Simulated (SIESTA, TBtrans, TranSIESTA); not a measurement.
# Green-function transport: Cu(111) with the stacking steps -, first of a series, part 2 of 5

How does the conductance change along a series of junctions, the first being Cu(111) with the stacking steps -? The current runs along the third cell vector; the first and last atoms are layers of the leads.

SIESTA 5.4.2, TranSIESTA 5.4.2 and TBtrans 5.4.2; PBE, numerical atomic orbitals (DZP), PseudoDojo norm-conserving files converted to PSML; Green functions with half-infinite leads (the session's first sound run).

So far. Step 2 (One principal layer of the lead): SIESTA lists orbital radii in bohr. The longest on the lead's atoms, 6.29 bohr, is 3.33 Å, so two such orbitals overlap up to 6.66 Å; the nearest atoms of layers two apart are 8.54 Å apart. The projectors of the pseudopotentials let the Hamiltonian reach a little farther than the overlap.

In doubt: a PseudoDojo file used here is known to give poor structures and forces, which bears on pressures, cells, forces and phonons.

### Step 3. The junction at zero bias, 14 atoms, case reversed stacking steps 1

This step: PBE, numerical atomic orbitals (DZP), PseudoDojo norm-conserving files converted to PSML; open system by non-equilibrium Green functions (TranSIESTA 5.4.2).

Now the junction itself. A periodic cycle gives a start, then the density is found from Green functions with open boundaries, summed on a complex contour that starts below the deepest valence shell.

Contents of DEV.fdf:

```
SystemLabel DEV
NumberOfAtoms 14
NumberOfSpecies 1
%block ChemicalSpeciesLabel
  1 29 Cu
%endblock ChemicalSpeciesLabel
LatticeConstant 1.0 Ang
%block LatticeVectors
  2.573869 0.000000 0.000000
  1.286934 2.229036 0.000000
  0.000000 0.000000 29.421770
%endblock LatticeVectors
AtomicCoordinatesFormat Ang
%block AtomicCoordinatesAndAtomicSpecies
  0.000000 0.000000 1.050777 1
  1.286934 0.743012 3.152332 1
  2.573869 1.486024 5.253887 1
  0.000000 0.000000 7.355442 1
  1.286934 0.743012 9.456997 1
  2.573869 1.486024 11.558552 1
  1.286934 0.743012 13.660107 1
  2.573869 1.486024 15.761662 1
  0.000000 0.000000 17.863217 1
  1.286934 0.743012 19.964772 1
  2.573869 1.486024 22.066327 1
  0.000000 0.000000 24.167882 1
  1.286934 0.743012 26.269437 1
  2.573869 1.486024 28.370992 1
%endblock AtomicCoordinatesAndAtomicSpecies
XC.Functional GGA
XC.Authors PBE
PAO.BasisSize DZP
PAO.EnergyShift 0.01 Ry
PAO.SplitNorm 0.15
Mesh.Cutoff 300 Ry
ElectronicTemperature 300 K
Spin non-polarized
MaxSCFIterations 200
SCF.MustConverge true
SCF.DM.Tolerance 0.002
SCF.H.Tolerance 0.03 eV
TS.SCF.DM.Tolerance 0.0001
TS.SCF.H.Tolerance 2.205e-04 Ry
SCF.Mixer.Method Pulay
SCF.Mixer.Weight 0.05
SCF.Mixer.History 10
WriteMullikenPop 1
%block kgrid.MonkhorstPack
  10 0 0 0.0
  0 10 0 0.0
  0 0 2 0.0
%endblock kgrid.MonkhorstPack
%block TS.Elecs
  Left
  Right
%endblock TS.Elecs
%block TS.Elec.Left
  HS ELEC.TSHS
  DM-init bulk
  chemical-potential Left
  semi-inf-direction -A3
  electrode-position 1
  bulk true
  Eta 0.0001 eV
  Out-of-core true
  tbt.Out-of-core false
%endblock TS.Elec.Left
%block TS.Elec.Right
  HS ELEC.TSHS
  DM-init bulk
  chemical-potential Right
  semi-inf-direction +A3
  electrode-position end -1
  bulk true
  Eta 0.0001 eV
  Out-of-core true
  tbt.Out-of-core false
%endblock TS.Elec.Right
%block TS.ChemPots
  Left
  Right
%endblock TS.ChemPots
%block TS.ChemPot.Left
  mu V/2
  contour.eq
    begin
      C-Left
      T-Left
    end
%endblock TS.ChemPot.Left
%block TS.Contour.C-Left
  part circle
  from -130.0 eV + V/2 to -10 kT + V/2
  points 40
  method g-legendre
%endblock TS.Contour.C-Left
%block TS.Contour.T-Left
  part tail
  from prev to inf
  points 10
  method g-fermi
%endblock TS.Contour.T-Left
%block TS.ChemPot.Right
  mu -V/2
  contour.eq
    begin
      C-Right
      T-Right
    end
%endblock TS.ChemPot.Right
%block TS.Contour.C-Right
  part circle
  from -130.0 eV - V/2 to -10 kT - V/2
  points 40
  method g-legendre
%endblock TS.Contour.C-Right
%block TS.Contour.T-Right
  part tail
  from prev to inf
  points 10
  method g-fermi
%endblock TS.Contour.T-Right
TS.Elecs.Neglect.Principal true
TS.Contours.Eq.Pole 2.5 eV
%block TS.Contours.nEq
  neq
%endblock TS.Contours.nEq
%block TS.Contour.nEq.neq
  part line
  from -|V|/2 - 5 kT to |V|/2 + 5 kT
  delta 0.02 eV
  method mid-rule
%endblock TS.Contour.nEq.neq
Diag.ParallelOverK true
SaveElectrostaticPotential true
DM.UseSaveDM true
SolutionMethod transiesta
TS.Voltage 0 eV
TS.SCF.dQ.Converge false
TS.Contours.nEq.Eta 0.005 eV
```

On the command line:

```sh
> OMP_NUM_THREADS=1 mpirun -n 4 siesta DEV.fdf > s0.scf0.out
```

The program printed:

```text
[set-up: chosen lines alone; mixer, timer, moment and ruler lines and repeats of a warning are left out throughout]
                           *  WELCOME TO SIESTA  *
reinit: Reading from file DEV.fdf
reinit: System Label: DEV
Semicore shell(s) with  8 electrons included in the valence for Cu
# WARNING: This information might be incomplete!
siesta: System type = bulk
initatomlists: Number of atoms, orbitals, and projectors:     14   266   252
redata: Spin configuration                          = none
redata: Mesh Cutoff                                 =   300.0000 Ry
redata: Max. number of SCF Iter                     =      200
Total number of electrons:   266.000000
siesta: k-grid: Number of k-points = 116
Electrode: Left has very few k-points in the semi-infinite direction, at least 20 is recommended.
ts: Voltage                                         =    0.0000 Volts
ts: Electronic temperature                          =  300.000000 K
ts: Solution method                                 =    BTD
ts:           >> Electrodes <<
ts: >> Left
ts:   Semi-infinite direction for electrode         = negative wrt. E3
ts:   Chemical shift                                =    0.000000 eV
ts:   Electronic temperature                        =  300.000000 K
ts:   Bulk H, S in electrode region                 =    T
ts: >> Right
ts:   Semi-infinite direction for electrode         = positive wrt. E3
ts:   Chemical shift                                =    0.000000 eV
ts:   Electronic temperature                        =  300.000000 K
ts:   Bulk H, S in electrode region                 =    T
ts:            >> Residual contour <<
ts:    Number of poles                              =   16
ts:          >> Equilibrium contour <<
 Left principal cell is perfect!
 Right principal cell is perfect!
Attempting to read DM, EDM from TSDE file... Failed...
Attempting to read DM from file... Failed...
transiesta: Initialization run using siesta
InitMesh: MESH = 24 x 24 x 320 = 184320
InitMesh: Mesh cutoff (required, used) =   300.000   320.398 Ry
[...]
iscf     Eharris(eV)        E_KS(eV)     FreeEng(eV)     dDmax    Ef(eV) dHmax(eV)
   scf:    1   -71605.579305   -72022.305643   -72022.339796  1.980022  3.744267 31.643080
   scf:    2   -72018.495834   -72043.477996   -72043.507817  0.386925  2.806248138.118255
   scf:    3   -71576.417201   -71849.616588   -71849.653441  0.085034  3.259989303.554419
   scf:    4   -72085.520482   -71998.526198   -71998.553421  0.695672  0.589487236.833812
   scf:    5   -72196.873516   -72204.345512   -72204.354102  0.653959 -2.641943 42.595799
   scf:    6   -72209.886849   -72207.236152   -72207.245787  0.015186 -2.533555 37.765353
   scf:    7   -72208.666810   -72207.960536   -72207.970313  0.002030 -2.529296 36.157965
   scf:    8   -72217.120487   -72213.159715   -72213.170557  0.016845 -2.421164 23.462656
   scf:    9   -72216.082585   -72214.739744   -72214.750546  0.004700 -2.411756 17.304330
   scf:   10   -72217.071192   -72216.138146   -72216.148648  0.011424 -2.357529  8.794245
   scf:   11   -72215.585175   -72215.880581   -72215.891281  0.006824 -2.367593 10.458436
   scf:   12   -72216.072069   -72216.540128   -72216.549988  0.014388 -2.377116  4.836817
   scf:   13   -72213.915781   -72215.705878   -72215.715801  0.046883 -2.451765  9.458736
   scf:   14   -72216.867786   -72216.585215   -72216.595021  0.024876 -2.459068  3.014658
   scf:   15   -72216.574935   -72216.604111   -72216.613811  0.015677 -2.544768  1.109657
   scf:   16   -72216.631244   -72216.627850   -72216.637545  0.002046 -2.561215  1.359487
   scf:   17   -72216.630513   -72216.629226   -72216.638920  0.001747 -2.567983  1.202003
   scf:   18   -72216.633668   -72216.634647   -72216.644342  0.005706 -2.590663  0.178047
   scf:   19   -72216.634761   -72216.634746   -72216.644441  0.000249 -2.590679  0.037823
   scf:   20   -72216.634746   -72216.634805   -72216.644500  0.002279 -2.599221  0.081838
   scf:   21   -72216.634792   -72216.634831   -72216.644527  0.000655 -2.600547  0.059119
   scf:   22   -72216.634847   -72216.634844   -72216.644540  0.000100 -2.600273  0.011633
SCF Convergence by DM+H criterion
max |DM_out - DM_in|         :     0.0001000826
max |H_out - H_in|      (eV) :     0.0116330390
SCF cycle converged after 22 iterations
[...]
*  WELCOME TO TRANSIESTA  *
[...]
transiesta: Initializing bulk DM in electrodes.
[...]
transiesta: Charge distribution, target =    266.00000
Total charge                  [Q]  :    266.00122
Device                        [D]  :    151.76178
Left                          [E1] :    56.76342
Left                 / device [C1] :     0.23848
Right                         [E2] :    56.76342
Right                / device [C2] :     0.23754
Other                         [O]  :      0.23658
Excess charge                [dQ]  :  1.21603E-03
ts-q:         D        E1        C1        E2        C2         dQ
ts-q:   151.785    56.763     0.243    56.763     0.256  0.478E-01
[...]
iscf     Eharris(eV)        E_KS(eV)     FreeEng(eV)     dDmax    Ef(eV) dHmax(eV)
[... further lines left out ...]
ts-q:   151.734    56.763     0.288    56.763     0.269  0.542E-01
ts-scf:    4   -80961.636623   -80957.398080   -80957.398080  0.066640 -2.600273  4.555449
ts-q:   151.763    56.763     0.243    56.763     0.241  0.103E-01
ts-scf:    5   -80955.108700   -80956.345434   -80956.345434  0.017310 -2.600273  0.236790
ts-q:   151.763    56.763     0.240    56.763     0.239  0.487E-02
ts-scf:    6   -80956.170313   -80956.262283   -80956.262283  0.001316 -2.600273  0.088653
ts-q:   151.762    56.763     0.238    56.763     0.237  0.794E-03
ts-scf:    7   -80956.124807   -80956.196841   -80956.196841  0.000934 -2.600273  0.088690
ts-q:   151.763    56.763     0.238    56.763     0.236  0.287E-04
ts-scf:    8   -80956.153101   -80956.175579   -80956.175579  0.000430 -2.600273  0.073765
ts-q:   151.763    56.763     0.237    56.763     0.238  0.825E-03
ts-scf:    9   -80956.157001   -80956.165719   -80956.165719  0.000731 -2.600273  0.055905
ts-q:   151.763    56.763     0.236    56.763     0.236 -0.243E-02
ts-scf:   10   -80956.051633   -80956.111297   -80956.111297  0.000765 -2.600273  0.043274
ts-q:   151.763    56.763     0.238    56.763     0.238  0.281E-02
ts-scf:   11   -80956.258610   -80956.180908   -80956.180908  0.001047 -2.600273  0.065585
ts-q:   151.763    56.763     0.237    56.763     0.237  0.970E-04
ts-scf:   12   -80956.106848   -80956.146045   -80956.146045  0.000512 -2.600273  0.039606
ts-q:   151.763    56.763     0.237    56.763     0.237 -0.420E-03
ts-scf:   13   -80956.133470   -80956.140173   -80956.140173  0.000220 -2.600273  0.001808
ts-q:   151.763    56.763     0.237    56.763     0.237 -0.341E-03
ts-scf:   14   -80956.147884   -80956.143966   -80956.143966  0.000052 -2.600273  0.005377
ts-q:   151.763    56.763     0.237    56.763     0.237 -0.412E-03
ts-scf:   15   -80956.142505   -80956.143292   -80956.143292  0.000027 -2.600273  0.000528
SCF Convergence by DM+H criterion
max |DM_out - DM_in|         :     0.0000268857
max |H_out - H_in|      (eV) :     0.0005278810
     Q(TS) - Q(dev)          :    -0.0004122225
SCF cycle converged after 15 iterations
[...]
siesta: E_KS(eV) =           -72216.6067
[...]
Max    0.237684    constrained
[...]
Max    0.035223    constrained
[...]
transiesta: Charge distribution, target =    266.00000
Total charge                  [Q]  :    265.99959
Device                        [D]  :    151.76280
Left                          [E1] :    56.76342
Left                 / device [C1] :     0.23667
Right                         [E2] :    56.76342
Right                / device [C2] :     0.23670
Other                         [O]  :      0.23658
Excess charge                [dQ]  : -4.12222E-04
[...]
siesta: Final energy (eV):
siesta:  Band Struct. =  -10193.706781
siesta:       Kinetic =   33111.765544
siesta:       Hartree =   21287.383014
siesta:         Edftu =       0.000000
siesta:       Eso     =       0.000000
siesta:    Ext. field =       0.000000
siesta:         Exch. =   -8432.289122
siesta:         Corr. =    -447.201790
siesta:     Bulk bias =       0.000000
siesta:   Exch.-corr. =   -8879.490912
siesta:  Ion-electron =  -76698.300164
siesta:       Ion-ion =  -41037.964136
siesta:       Ekinion =       0.000000
siesta: D3 dispersion =       0.000000
siesta:         Total =  -72216.606653
ts:         E-dN  =       0.000000
ts:     Band Stru =   -5818.691322
ts:       Kinetic =   18924.225732
ts:      Ion-elec =  -71250.296991
ts:         Total =  -80956.143292
siesta:         Fermi =      -2.600273
siesta: Atomic forces (eV/Ang):
siesta:      1    0.000000   -0.000000   -0.004184
siesta:      2   -0.000002   -0.000001    0.001666
siesta:      3   -0.000033   -0.000019    0.215895
siesta:      4    0.000008    0.000005    0.027790
siesta:      5   -0.000000   -0.000001    0.030884
siesta:      6   -0.000107   -0.000062    0.018976
siesta:      7    0.000107    0.000061   -0.013437
siesta:      8    0.000000    0.000000   -0.035223
siesta:      9   -0.000002   -0.000001   -0.009190
siesta:     10    0.000001   -0.000000   -0.004286
siesta:     11   -0.000015   -0.000001    0.007004
siesta:     12    0.000030    0.000017   -0.237684
siesta:     13    0.000002    0.000002   -0.001549
siesta:     14   -0.000000    0.000000    0.004140
siesta: ----------------------------------------
siesta:    Tot   -0.000012   -0.000000    0.000801
[...]
WARNING: BASIS_ENTHALPY and BASIS_HARRIS_ENTHALPY files are deprecated. They will be removed in future releases.
[...]
Mulliken Atomic Populations:
Atom #   charge [q] valence [e]  Species
     1    -0.000000   19.000000  Cu
     2     0.000045   18.999955  Cu
     3    -0.000088   19.000088  Cu
     4    -0.001146   19.001146  Cu
     5     0.003964   18.996036  Cu
     6    -0.002505   19.002505  Cu
     7    -0.002666   19.002666  Cu
     8     0.003900   18.996100  Cu
     9    -0.001440   19.001440  Cu
    10     0.000176   18.999824  Cu
    11     0.000234   18.999766  Cu
    12    -0.000092   19.000092  Cu
    13     0.000031   18.999969  Cu
    14    -0.000000   19.000000  Cu
--------------------
 Total     0.000412
[...]
Job completed
Job completed
```

It took 2.3 min on 4 MPI ranks of Arm Neoverse V1, shared host; peak memory 0.8 GiB.

Numbers from this step:

| Quantity | Value |
| --- | --- |
| orbitals | 266 |
| excess charge of the open region | -4.12e-4 e |

The open region is not held to a fixed charge; it ends 4.1e-4 electron under neutrality, which is small.

### Step 4. T(E) at 0 V, 14 atoms, case reversed stacking steps 1

This step: PBE, numerical atomic orbitals (DZP), PseudoDojo norm-conserving files converted to PSML; open system by non-equilibrium Green functions (TBtrans 5.4.2).

With the Hamiltonian fixed, the transmission follows on an energy grid along the real axis; no further self-consistency is needed.

Contents of TBT.fdf:

```
TS.Voltage 0 eV
%block TBT.k
  20 0 0 0.0
  0 20 0 0.0
  0 0 1 0.0
%endblock TBT.k
%block TBT.Contour.line
  from -1.02 eV to 1.02 eV
  delta 0.04 eV
  method mid-rule
%endblock TBT.Contour.line
TBT.T.Bulk true
TBT.DOS.Gf true
TBT.T.Eig 0
TBT.Elecs.Eta 0.0001 eV
%include DEV.fdf
```

On the command line:

```sh
> OMP_NUM_THREADS=1 mpirun -n 4 tbtrans TBT.fdf > s0.tbt0.out
```

The program printed:

```text
[set-up: chosen lines alone; mixer, timer, moment and ruler lines and repeats of a warning are left out throughout]
                           *  WELCOME TO TBtrans  *
reinit: Reading from file TBT.fdf
reinit: System Label: DEV
tbt: Number of transport k-points = 202
tbt: Electronic temperature (reference)             =  300.0000 K
tbt: No applied bias
tbt:           >> Electrodes <<
tbt: >> Left
tbt:   Chemical shift                               =    0.000000 eV
tbt:   Electronic temperature                       =  300.000000 K
tbt:   Electrode self-energy imaginary Eta          =  0.1000E-03 eV
tbt: >> Right
tbt:   Chemical shift                               =    0.000000 eV
tbt:   Electronic temperature                       =  300.000000 K
tbt:   Electrode self-energy imaginary Eta          =  0.1000E-03 eV
ts:              >> TBtrans contour <<
 Left principal cell is perfect!
 Right principal cell is perfect!
Region (8): [A]-device
  [ 4 -- 11 ]
  [ 1 -- 3 ]
  [ 4 -- 6 ]
  [ 12 -- 14 ]
  [ 9 -- 11 ]
Region (4): [TRI] device region
tbt: [memory] sum of electrode and sparse: 4.594 MB
tbt: Estimated file size of DEV.TBT.nc: 10.582 MB
[...]
Currents (ensure entire Fermi function window):
Left -> Right, V [V] / I [A]:  0.00000     V /  0.00000     A
Left -> Right, V [V] / P [W]:  0.00000     V /  0.00000     W
```

Wall time 61 s (4 MPI ranks); peak memory 0.18 GiB.

This step gave:

| Property | Result |
| --- | --- |
| transmission at the Fermi level | 0.7601 |
| open channels of the lead | 0.8022 |
| conductance | 0.7612 G₀ |
| conductance per area | 1.03e15 S/m² |

One spin. Transmission against energy, zero at the Fermi level:

```csv
energy (eV),transmission
-1.000,0.556
-0.920,0.570
-0.880,0.600
-0.800,0.639
-0.720,0.651
-0.640,0.659
-0.600,0.661
-0.520,0.651
-0.440,0.655
-0.360,0.661
-0.320,0.671
-0.240,0.737
-0.160,0.755
-0.120,0.761
-0.040,0.756
0.000,0.760
0.040,0.764
0.120,0.771
0.160,0.759
0.240,0.765
0.320,0.770
0.360,0.772
0.440,0.780
0.520,0.792
0.600,0.857
0.640,0.835
0.720,0.841
0.800,0.844
0.880,0.845
0.920,0.845
1.000,0.831
```

At the mean Fermi level; k in fractions of b1, b2. Transmission by k, the first 40 of 202 rows:

```csv
k1,k2,weight,t
-0.45,1.93e-17,0.005,0.9992
-0.4,5.56e-18,0.005,0.9998
-0.35,-8.15e-18,0.005,0.9999
-0.3,1.35e-17,0.005,0.9998
-0.25,1.65e-17,0.005,0.9998
-0.2,2.78e-18,0.005,0.9997
-0.15,6.74e-18,0.005,0.9997
-0.1,1.39e-18,0.005,0.9979
-0.05,6.95e-19,0.005,1.07e-10
0,0,0.0025,2.23e-11
0.5,-3.30e-17,0.0025,0.2016
-0.45,0.05,0.005,0.429
-0.4,0.05,0.005,0.9996
-0.35,0.05,0.005,0.9999
-0.3,0.05,0.005,0.9999
-0.25,0.05,0.005,0.9997
-0.2,0.05,0.005,0.9997
-0.15,0.05,0.005,0.9997
-0.1,0.05,0.005,0.9995
-0.05,0.05,0.005,1.24e-7
0,0.05,0.005,1.07e-10
0.05,0.05,0.005,1.07e-10
0.1,0.05,0.005,1.24e-7
0.15,0.05,0.005,0.9995
0.2,0.05,0.005,0.9997
0.25,0.05,0.005,0.9997
0.3,0.05,0.005,0.9998
0.35,0.05,0.005,0.9999
0.4,0.05,0.005,0.9999
0.45,0.05,0.005,0.9996
0.5,0.05,0.005,0.4277
-0.45,0.1,0.005,0.002084
-0.4,0.1,0.005,0.8738
-0.35,0.1,0.005,0.9999
-0.3,0.1,0.005,0.9999
-0.25,0.1,0.005,0.9997
-0.2,0.1,0.005,0.9996
-0.15,0.1,0.005,0.9995
-0.1,0.1,0.005,0.9996
-0.05,0.1,0.005,0.9995
```

Mulliken DOS an atom, one spin over height of the atomic layer and energy from the Fermi level.

Ten even steps from '_' (0.110 states/eV) to '@' (0.292 states/eV), each cell a mean:
```
________________
__..............
................
::::::::::::::::
====++++==++====
................
________________
________________
________________
__..............
................
..::::::::::::::
::--====----::::
++**####****++==
------------==--
................
................
..::....::::::::
::::::::::::::::
--==++++======--
%%@@@@@@@@@@@@@@
::::----::------
```
Columns: height of the atomic layer (Å) from 7.36 to 22.1; rows upwards: energy from the Fermi level (eV) from -1 to 1.

One spin. Open channels of the lead against energy, zero at the Fermi level:

```csv
energy (eV),open channels of the lead
-1.000,0.617
-0.960,0.652
-0.880,0.682
-0.840,0.682
-0.800,0.682
-0.720,0.712
-0.680,0.712
-0.640,0.712
-0.560,0.712
-0.520,0.697
-0.440,0.727
-0.400,0.727
-0.360,0.727
-0.280,0.787
-0.240,0.802
-0.200,0.802
-0.120,0.802
-0.080,0.802
-0.040,0.802
0.000,0.802
0.040,0.802
0.080,0.802
0.120,0.802
0.200,0.787
0.240,0.787
0.280,0.787
0.360,0.787
0.400,0.787
0.440,0.817
0.520,0.817
0.560,0.817
0.640,0.847
0.680,0.847
0.720,0.847
0.800,0.847
0.840,0.847
0.880,0.847
0.960,0.832
1.000,0.832
```

One spin; device region. Table of density of states, device by energy, zero at the Fermi level; read off at these points:

```csv
energy (eV),"density of states, device (states/eV)"
-1.000,1.23
-0.960,1.32
-0.880,2.93
-0.840,1.89
-0.800,1.55
-0.720,1.31
-0.680,1.24
-0.640,1.19
-0.560,1.23
-0.520,1.03
-0.440,1.10
-0.400,1.08
-0.360,1.05
-0.280,1.95
-0.240,1.92
-0.200,1.55
-0.120,1.31
-0.080,1.28
-0.040,1.19
0.000,1.16
0.040,1.13
0.080,1.11
0.120,1.11
0.200,0.986
0.240,0.962
0.280,0.941
0.360,0.906
0.400,0.892
0.440,1.06
0.520,1.06
0.560,1.04
0.600,2.00
0.640,1.43
0.680,1.27
0.720,1.19
0.800,1.09
0.840,1.06
0.880,1.04
0.960,0.964
1.000,0.948
```

The conductance is 0.761 G0. By hand: With G0 = 2e²/h = 77.48 µS, G = 0.761 × 77.48 µS = 59.0 µS, a resistance of 17.0 kΩ a cell. Per area that is a resistance of 9.7e-4 Ω µm², or 0.0497 fΩ m² once the contact resistance of the lead's 0.8022 channels (thermal mean) is taken off.

[end of part 2 of 5]

[Logs are printed without paths, hosts, clocks, repeated set-up lines and the standing remarks that a program may print on its own settings, such as how far it seeks lower states.]

[Hosts, paths, dates, database ids (printed as entryN), source tags and the programs' standing remarks are cut or masked in the printed files.]

[The hand estimate by Mott's formula is printed only where it lies within 25 % of the full integral.]
